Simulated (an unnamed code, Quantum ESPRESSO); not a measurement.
**GaN (001), rock salt: biaxial strain and the free axis**

A thin film takes the in-plane lattice of its substrate and is free along the normal. How do the free axis and the stress follow the misfit? The strained cell has c along the film normal; unstrained it is a = 2.9841 Å, b = 2.9841 Å, c = 4.2201 Å, α = 90.00°, β = 90.00°, γ = 90.00°, with 4 atoms. The symmetry of the cell is held, so distortions that would lower it, which this phase may prefer, aren't tested.

Calculated with the unnamed code, PBEsol, PAW files of the set soft_1, cutoff 600 eV, Fermi–Dirac smearing 0.02 eV, k-mesh 9×9×7, no spin polarisation, no spin-orbit coupling.

Relaxed positions at 0 %:

```
atom       x       y       z
  Ga  0.0000  0.0000  0.0000
  Ga  0.5000  0.5000  0.5000
   N  0.0000  0.0000  0.5000
   N  0.5000  0.5000  0.0000
```

```csv
ε∥ (%),a (Å),c (Å),ε⊥ (%),"σ (GPa, tension positive)"
−3,2.8946,4.3501,3.080,−13.70
−1,2.9542,4.2606,0.959,−3.98
0,2.9841,4.2201,0.000,0.00
1,3.0139,4.1812,−0.921,3.43
2,3.0438,4.1449,−1.783,6.40
3,3.0736,4.1102,−2.604,8.93
```

**Question.** Fit both responses and give the free strain and the stress at −2 %, a row left out above.

Least squares with y = y0 + y1 ε + y2 ε² (ε in %) gives ε⊥ = −0.004 + (−0.9461) ε + (0.0270) ε² and σ = −0.02 + (3.760) ε + (−0.264) ε² GPa. The linear terms put the ratio of free to applied strain at −0.946 and the biaxial modulus at 376 GPa.

At −2 % the free strain comes out as 1.996 %. The run itself gives 1.989 %, so the estimate misses by 0.007 %; the fitted rows themselves lie up to 0.010 % off the law.

The stress comes out as −8.59 GPa. The run itself gives −8.52 GPa, so the estimate misses by 0.07 GPa; the fitted rows themselves lie up to 0.06 GPa off the law.

For a cubic crystal strained in (001), ε⊥/ε∥ = −R with R = 2C12/C11, the modulus is C11 + C12 − 2C12²/C11 = C11(1 + R/2 − R²/2), so C11 = 367 GPa and C12 = 173 GPa.

The negative ε² term means that the crystal stiffens in compression and softens in tension.

The same fit over all rows at other levels or in other programs gives the strain ratio = −0.951 with PBEsol (Quantum ESPRESSO, PseudoDojo) and −0.941 with PBEsol (Quantum ESPRESSO, GBRV).

Wall times in the study that this comes from, which may hold more runs than are used here (PBEsol, GaN), on shared hosts:

| program | run | atoms | k-mesh | cutoff | hardware | runs | wall time |
| --- | --- | --- | --- | --- | --- | --- | --- |
| unnamed code | cell relaxation | 2 | 11×11×11 | 600 eV | 8 threads of Arm Neoverse V1 | 1 | 1.6 s |
| unnamed code | cell relaxation and bands | 4 | 9×9×7 | 600 eV | 8 threads of Arm Neoverse V1 | 7 | 2.8 to 5.4 s each |

[Logs are printed without paths, hosts, clocks, repeated set-up lines and the standing remarks that a program may print on its own settings, such as how far it seeks lower states.]

[This study's Quantum ESPRESSO runs used version 7.5.]
